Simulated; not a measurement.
# Quasiparticle gap of Sb (honeycomb bilayer), part 2 of 2

Aim: the quasiparticle gap of Sb (honeycomb bilayer), starting from PBEsol.

PBEsol, then G0W0 on it, plane waves, PAW. Known limits of the many-body steps: not at the basis limit; coarse mesh for a sheet; no spin-orbit coupling.

So far. Step 3 (The PBEsol band structure): The gap is indirect, with the least direct gap 0.53 eV higher.

## (4) The quasiparticle correction

Now the one-shot GW correction: screening in the RPA, then the self-energy of the levels asked for. This step takes PAW set soft_1 files.

This step: G0W0 on PBEsol, plane waves, PAW; PAW set soft_1.

The input, input.yaml:

```yaml
crystal:
  lattice:
    - [4.0103421423, 0.0, 0.0]
    - [-2.0051710711, 3.4730581731, 0.0]
    - [0.0, 0.0, 37.4]
  atoms:
    - { symbol: Sb, position: [0.3333333333, 0.6666666667, 0.4487071665] }
    - { symbol: Sb, position: [0.6666666667, 0.3333333333, 0.4047697972] }
    - { symbol: Sb, position: [0.6666666667, 0.3333333333, 0.5952302028] }
    - { symbol: Sb, position: [0.3333333333, 0.6666666667, 0.5512928335] }
  periodic: [true, true, false]
kpoints:
  mp_grid: { grid: [6, 6, 1] }
hamiltonian:
  xc: pbesol
  pseudopotentials: { kind: paw, paw: { folder: soft_1 }, xc_functional: pbe }
scf:
  occupations: { method: fixed }
  convergence: { dr2_threshold: 1.0e-10 }
gw:
  n_empty_bands: 768
  ecut_chi: 75.0
  qp_bands: [v2, c2]
  qp_kpoints: band_edges
  screening: { model: contour_deformation }
```

Launch:

```sh
$ dft run input.yaml --threads 4 --pin off --max-ram 17510MiB --backend cpu --events-out ev --progress --plain --runs-dir out
```

Numbers of over 12 decimals in the logs are rounded to 6 here.

Log:

```text
[...]
Crystal: 4 atoms, lattice volume = 520.913 Å³
Basis set: ecut = 420 eV, 10229 PW (Γ)
Bands: 36, of which v1, the nominal top of the filled ones, is band 30 counted from 1 (29 counted from 0)
Symmetry: 12 space group operations
[...]
k-points: 7 of 36 (time reversal used)
[...]
SCF iter  11: F=-25631.863450 eV  HF=-25631.863450 eV  |F-HF|=6.91e-11  |Δ(HF+E_count)|=  2.58e-10  Δρ=4.59e-8  dr2=2.70e-11  ethr=1.00e-12  ⟨swp⟩=16.9  Hψ=1383  notcnv=0
SCF 1 converged in 11 iterations: F = -25631.863450 eV  dr2 = 2.70e-11
[...]
G₀W₀ screening: q 1/7
[... further progress lines ...]
SCF converged after 11 iterations
Free energy (F): -25631.863450 eV
[...]
Internal energy: -25631.863450 eV  (E = F + TS)
E sigma→0 (E₀):  -25631.863450 eV
Fermi energy:    -4.658082 eV
[...]
--- Band table (eV; the first three rows and the last of 7) ---
  k-point 0: bands = [... 26 lower, -4.7325, -4.7325, -4.6581, -4.6581, -3.0933, -2.6085, -1.9600, -1.9600, ... 2 higher]
  k-point 1: bands = [... 26 lower, -6.0810, -5.3447, -5.2711, -4.8380, -3.1263, -2.8015, -1.4909 (-1.4909°), -1.4345 (-1.4345°), ... 2 higher]
  k-point 2: bands = [... 26 lower, -6.1973, -6.1413, -6.0682, -5.3929, -3.9509, -3.2319, -2.0861, -1.3665, ... 2 higher]
  k-point 6: bands = [... 26 lower, -7.3253, -6.8898, -6.6991, -6.3364, -3.8608, -3.2821, -1.7859, -1.7308, ... 2 higher]
  ° read free of the cell's end (the report's vacuum.weakly_bound_levels)
--- G₀W₀: contour deformation, 7 samples at zero and on the imaginary axis and 1 off it, 36 q-points, 768 empty bands' worth ---
  eigenvalues of the whole cell's RPA ε∞ on this k-mesh (on a slab, of 1 + 4πα/V) = 1.2394, 5.9869, 5.9869; static W/v taken at q = 0 is 0.343602
  gw.qp_kpoints: band_edges: 6 of 7 stored k-points solved, in 1 pass; an edge of the gap read off the rows below is read off those points alone
    valence top: of the k-points left out ik 5 came nearest to being solved in a further pass, in band 30 (counted from 1, as in the quasiparticle table): it holds the edge there only if its correction is more favourable than any solved in that band by at least 1.135 eV; those differ by 0.090 eV
    conduction bottom: of the k-points left out ik 5 came nearest to being solved in a further pass, in band 31 (counted from 1, as in the quasiparticle table): it holds the edge there only if its correction is more favourable than any solved in that band by at least 0.655 eV; those differ by 0.243 eV
    ik  band        ε_KS         Σx   Σc(E_QP)       V_xc       Z   E_QP_lin       E_QP  E_QP is
     0    29     -4.6581   -14.9921     0.5285   -14.1632  0.7335    -4.9608    -4.9585  root
     0    30     -4.6581   -14.9921     0.5285   -14.1632  0.7335    -4.9608    -4.9585  root
     0    31     -3.0933    -9.3185    -3.4766   -13.2528  0.7488    -2.6292    -2.6356  root
     0    32     -2.6085    -9.5010    -3.7043   -13.6977  0.7391    -2.1087    -2.1162  root
     1    29     -5.2711   -14.7929     0.7463   -13.7173  0.7272    -5.6038    -5.6003  root
     1    30     -4.8380   -13.3968     0.6854   -12.3211  0.7259    -5.2327    -5.2282  root
     1    31     -3.1263    -8.5425    -3.3052   -12.1983  0.7346    -2.7722    -2.7758  root
     1    32     -2.8015    -8.5373    -3.4418   -12.3479  0.7304    -2.4277    -2.4328  root
     2    29     -6.0682   -14.8154     1.1249   -13.3199  0.7171    -6.4432    -6.4388  root
     2    30     -5.3929   -13.9896     0.7329   -12.9174  0.7214    -5.7368    -5.7322  root
     2    31     -3.9509    -7.6252    -2.9694   -10.8351  0.7448    -3.7091    -3.7105  root
     2    32     -3.2319    -8.0758    -3.1738   -11.5287  0.7347    -2.9502    -2.9528  root
     3    29     -6.3726   -14.8503     1.2734   -13.1921  0.7123    -6.7622    -6.7574  root
     3    30     -6.1803   -13.7205     1.1014   -12.2373  0.7041    -6.5673    -6.5620  root
     3    31     -3.4270    -8.0047    -3.2696   -11.5763  0.7423    -3.1220    -3.1249  root
     3    32     -3.0590    -6.8960    -3.1913   -10.2811  0.7342    -2.8641    -2.8652  root
     4    29     -5.9552   -13.5492     1.2210   -11.8936  0.7003    -6.3962    -6.3898  root
     4    30     -4.9422   -14.0818     0.6946   -13.0262  0.7250    -5.3070    -5.3032  root
     4    31     -2.9536    -7.8593    -3.2217   -11.3451  0.7340    -2.6871    -2.6895  root
     4    32     -2.2889    -7.9831    -3.4458   -11.7331  0.7220    -1.9810    -1.9848  root
     6    29     -6.6991   -14.4415     1.5382   -12.4992  0.6884    -7.1107    -7.1031  root
     6    30     -6.3364   -14.4058     1.1920   -12.8470  0.7078    -6.7076    -6.7032  root
     6    31     -3.8608    -6.8158    -3.0278   -10.0578  0.7397    -3.6454    -3.6466  root
     6    32     -3.2821    -7.2479    -3.2336   -10.7493  0.7285    -3.0122    -3.0143  root
```

Run time: 18 min. Hardware: 4 threads of Arm Neoverse V2, shared host; peak memory 11 GiB.

This step gave:

```yaml
bands_summed: 798
plane_waves_in_the_screening_matrix: 755
q_points_in_the_mesh: 36
g0w0_gap_on_the_mesh: 1.248 eV
k_of_the_valence_top: 0, 0, 0
k_of_the_conduction_bottom: 0, 0.3333, 0
starting_gap_on_the_mesh: 0.7072 eV
z_at_the_valence_top: 0.7335
z_at_the_conduction_bottom: 0.7448
least_direct_g0w0_gap_on_the_computed_points: 2.022 eV
```

The gap on the mesh goes from 0.71 eV to 1.25 eV, a correction of +0.54 eV. Between the two edge states, bare exchange in place of the xc potential would open the gap by 4.04 eV, and correlation takes back 3.50 eV.

Limits: finite bands, cutoff and mesh; coarse mesh for a sheet; no spin-orbit coupling. v1 is the top filled band, c1 the lowest empty one. Levels before and after the correction, in eV, zero at the valence-band top of each column:

```
           conduction bottom  valence top
Kohn-Sham               0.71         0.00
     G0W0               1.25         0.00
```

```
                    level  occupation  energy (eV)
Kohn-Sham         Γ v2-v1           2        0.000
Kohn-Sham            Γ c1           0        1.565
Kohn-Sham            Γ c2           0        2.050
Kohn-Sham  (0 0.333 0) v2           2       -1.410
Kohn-Sham  (0 0.333 0) v1           2       -0.735
Kohn-Sham  (0 0.333 0) c1           0        0.707
Kohn-Sham  (0 0.333 0) c2           0        1.426
     G0W0         Γ v2-v1           2        0.000
     G0W0            Γ c1           0        2.323
     G0W0            Γ c2           0        2.842
     G0W0  (0 0.333 0) v2           2       -1.480
     G0W0  (0 0.333 0) v1           2       -0.774
     G0W0  (0 0.333 0) c1           0        1.248
     G0W0  (0 0.333 0) c2           0        2.006
```

The parts of the quasiparticle energy at the two band edges (eV; QP = start + Σx + Σc − Vxc):

```
 run               edge  start      Σx     Σc     Vxc     Z     QP
G0W0        valence top  -4.66  -14.99   0.53  -14.16  0.73  -4.96
G0W0  conduction bottom  -3.95   -7.63  -2.97  -10.84  0.74  -3.71
```

## (5) What spin-orbit coupling does to the gap

Spin-orbit coupling can split or shift the edges; a non-collinear run measures by how much.

This step: DFT, PBEsol with spin-orbit coupling, plane waves, PAW; PAW set soft_1.

The input, input.yaml:

```yaml
crystal:
  lattice:
    - [4.0103421423, 0.0, 0.0]
    - [-2.0051710711, 3.4730581731, 0.0]
    - [0.0, 0.0, 37.4]
  atoms:
    - { symbol: Sb, position: [0.3333333333, 0.6666666667, 0.4487071665] }
    - { symbol: Sb, position: [0.6666666667, 0.3333333333, 0.4047697972] }
    - { symbol: Sb, position: [0.6666666667, 0.3333333333, 0.5952302028] }
    - { symbol: Sb, position: [0.3333333333, 0.6666666667, 0.5512928335] }
  periodic: [true, true, false]
kpoints:
  mp_grid: { grid: [6, 6, 1] }
  band_path:
    path:
      - [0.0, 0.0, 0.0]
      - [0.5, 0.0, 0.0]
      - [0.3333333333, 0.3333333333, 0.0]
      - [0.0, 0.3333333333, 0.0]
      - [0.25, 0.0, 0.0]
    npoints: 1
hamiltonian:
  xc: pbesol
  pseudopotentials: { kind: paw_fr, paw: { folder: soft_1 }, xc_functional: pbe }
scf:
  occupations: { method: fermi_dirac, width: 0.02 }
  n_extra_bands: 10
magnetization:
  noncollinear: true
  spin_orbit: true
output:
  eigenvalues: true
  forces: true
  stress: true
```

Log:

```text
[...]
non-collinear run that drives no moment, with spin-orbit: no starting moment large enough to seed its density (crystal.atoms[].spin), no starting occupations that ask for one, no magnetisation constraint and no magnetic field, so the semilocal B_xc is pinned to zero
Crystal: 4 atoms, lattice volume = 520.913 Å³
Basis set: ecut = 420 eV, 10229 PW (Γ), exchange–correlation on 54×54×500 points (8 copies of the dense FFT grid, shifted against one another)
Bands: 70, of which v1, the nominal top of the filled ones, is band 60 counted from 1 (59 counted from 0)
Symmetry: 12 space group operations + 12 with time reversal
[...]
k-points: 7 of 36 (time reversal used)
Projection manifold: j_resolved (fully-relativistic pseudo-atomic orbitals)
[...]
SCF iter   1: F=—  HF=-25641.399950 eV  |F-HF|=—  |Δ(HF+E_count)|=         —  Δρ=9.37e-3  dr2=5.14e-1  dr2_m=0.00e0 (ungated)  ethr=8.45e-4  |M|=0.00e0 ∫|m|=0.00e0 μB  |m|>n=0.0e0 m-floor=0.0e0 τ_xc=0.0e0  β_m=0.30  ⟨swp⟩=2.1  Hψ=3690  notcnv=0
[...]
spin=Noncollinear: Resta preconditioning applied to the charge; magnetization (m_x, m_y, m_z) channels mix plain (no charge-response kernel on spin).
SCF iter   2: F=—  HF=-25641.338003 eV  |F-HF|=—  |Δ(HF+E_count)|=   6.19e-2  Δρ=6.73e-3  dr2=2.56e-1  dr2_m=0.00e0 (ungated)  ethr=8.45e-4  |M|=0.00e0 ∫|m|=0.00e0 μB  |m|>n=0.0e0 m-floor=0.0e0 τ_xc=0.0e0  β_m=0.65  ⟨swp⟩=2.0  Hψ=621  notcnv=0
[...]
SCF iter   8: F=-25641.287631 eV  HF=-25641.287631 eV  |F-HF|=5.87e-8  |Δ(HF+E_count)|=   2.22e-6  Δρ=3.81e-6  dr2=8.47e-8  dr2_m=0.00e0 (ungated)  ethr=1.67e-10  |M|=0.00e0 ∫|m|=0.00e0 μB  |m|>n=0.0e0 m-floor=0.0e0 τ_xc=0.0e0  ⟨swp⟩=8.1  Hψ=3076  notcnv=0
SCF 1 converged in 8 iterations: F = -25641.287631 eV  dr2 = 8.47e-8
[...]
SCF converged after 8 iterations
Magnetization: |M| = 0.0000 μB,  M = (+0.0000, +0.0000, +0.0000) μB
Absolute magnetization: 0.0000 μB (∫|m|)
  site 0: m = (+0.0000, +0.0000, +0.0000) μB, |m| = 0.0000 μB  (R = 1.17 Å)
  site 1: m = (+0.0000, +0.0000, +0.0000) μB, |m| = 0.0000 μB  (R = 1.17 Å)
  site 2: m = (+0.0000, +0.0000, +0.0000) μB, |m| = 0.0000 μB  (R = 1.17 Å)
  site 3: m = (+0.0000, +0.0000, +0.0000) μB, |m| = 0.0000 μB  (R = 1.17 Å)
Free energy (F): -25641.287631 eV
[...]
Internal energy: -25641.287629 eV  (E = F + TS)
E sigma→0 (E₀):  -25641.287630 eV
Entropy (-TS):   -0.000001 eV (-0.000 meV/atom)
Fermi energy:    -4.177557 eV
[...]
--- Forces (eV/Å), atoms counted from 1 ---
  atom   1  Sb     0.00000000    -0.00000000    -0.05515568
  atom   2  Sb    -0.00000000     0.00000000    -0.07948379
  atom   3  Sb    -0.00000000     0.00000000     0.07948379
  atom   4  Sb     0.00000000    -0.00000000     0.05515568
  max |Σ_I F_I| component: 2.78e-17 eV/Å
--- 2D stress c σ (N/m, compression-positive) ---
        1.303765       0.000000       0.000000
       -0.000000       1.303765       0.000000
        0.000000       0.000000       0.000000
  P = ½ c Tr σ = 1.3038 N/m
--- Band table (eV; the first three rows and the last of 7) ---
  k-point 0: bands = [... 56 lower, -4.4515, -4.4515, -4.3743, -4.3743, -3.1448, -3.1448, -2.7400, -2.7400, ... 6 higher]
  k-point 1: bands = [... 56 lower, -5.2259, -5.2259, -4.7559, -4.7559, -3.1543, -3.1543, -2.8341, -2.8341, ... 6 higher]
  k-point 2: bands = [... 56 lower, -5.9341, -5.9341, -5.3466, -5.3466, -3.9453, -3.9453, -3.2357, -3.2357, ... 6 higher]
  k-point 6: bands = [... 56 lower, -6.7966, -6.6181, -6.4462, -6.2433, -3.8706, -3.8432, -3.2955, -3.2769, ... 6 higher]
  ° read free of the cell's end (the report's vacuum.weakly_bound_levels)
```

The job ended after 27 s (4 threads; peak memory 2.5 GiB).

This step gave:

```
gap                             : 0.4289 eV
valence top at                  : Γ
conduction bottom at            : k = (0.000, 0.333, 0.000)
least direct gap                : 1.190 eV
cell height                     : 37.40 Å
thickness between outer atoms   : 7.123 Å
ionisation potential (top face) : 4.374 eV
electron affinity (top face)    : 3.945 eV
```

The gap stands −0.28 eV against PBEsol.

With spin-orbit coupling the PBEsol gap goes from 0.707 eV to 0.429 eV, a change of −0.278 eV, read at the same corners and edge points and on the mesh. Added to the G0W0 gap, 1.248 eV, it gives 0.970 eV.

## (6) Summary of results

```yaml
pbesol_gap: 0.71 eV, indirect
g0w0_gap_on_the_mesh: 1.25 eV, from k = Γ to k = (0.000, 0.333, 0.000)
with_the_spin_orbit_change: 0.97 eV
gw_settings: 6×6×1 mesh, 768 empty bands, screening to 75 eV, PAW set soft_1 files
known_limits: not at the basis limit; coarse mesh for a sheet
```

What this shows: G0W0 changes the gap by +0.54 eV, from 0.71 eV to 1.25 eV on the mesh: the valence edge shifts by −0.30 eV and the conduction edge by +0.24 eV on the run's own scale; in a sheet such absolute shifts are far from their band limit. Z is 0.73 and 0.74 at the edges, as usual for well-defined quasiparticles. The GW step took 18 min, about 141 times the 7.5 s of the PBEsol step. The run is at finite bands, cutoff and mesh; with a second rung (340 bands and 41 eV gave 1.08 eV, 798 bands and 75 eV 1.25 eV), a line in one over the bands estimates the limit at 1.37 eV on this mesh. The mesh in the plane is coarse for a sheet; gap and any exciton binding can still move on denser ones.

[Paths, hosts, dates, memory and timing lines, banners, echoed tables and standing remarks are left out of the program output.]

[Logs are printed without paths, hosts, clocks, repeated set-up lines and the standing remarks that a program may print on its own settings, such as how far it seeks lower states.]

[Runs of the session that timed out or met a known fault of the program may be left out.]

[Cells called generated may have been cut or substituted from an entry of the Crystallography Open Database or the Materials Project.]

[Hosts, paths, dates, database ids (printed as entryN), source tags and the programs' standing remarks are cut or masked in the printed files.]
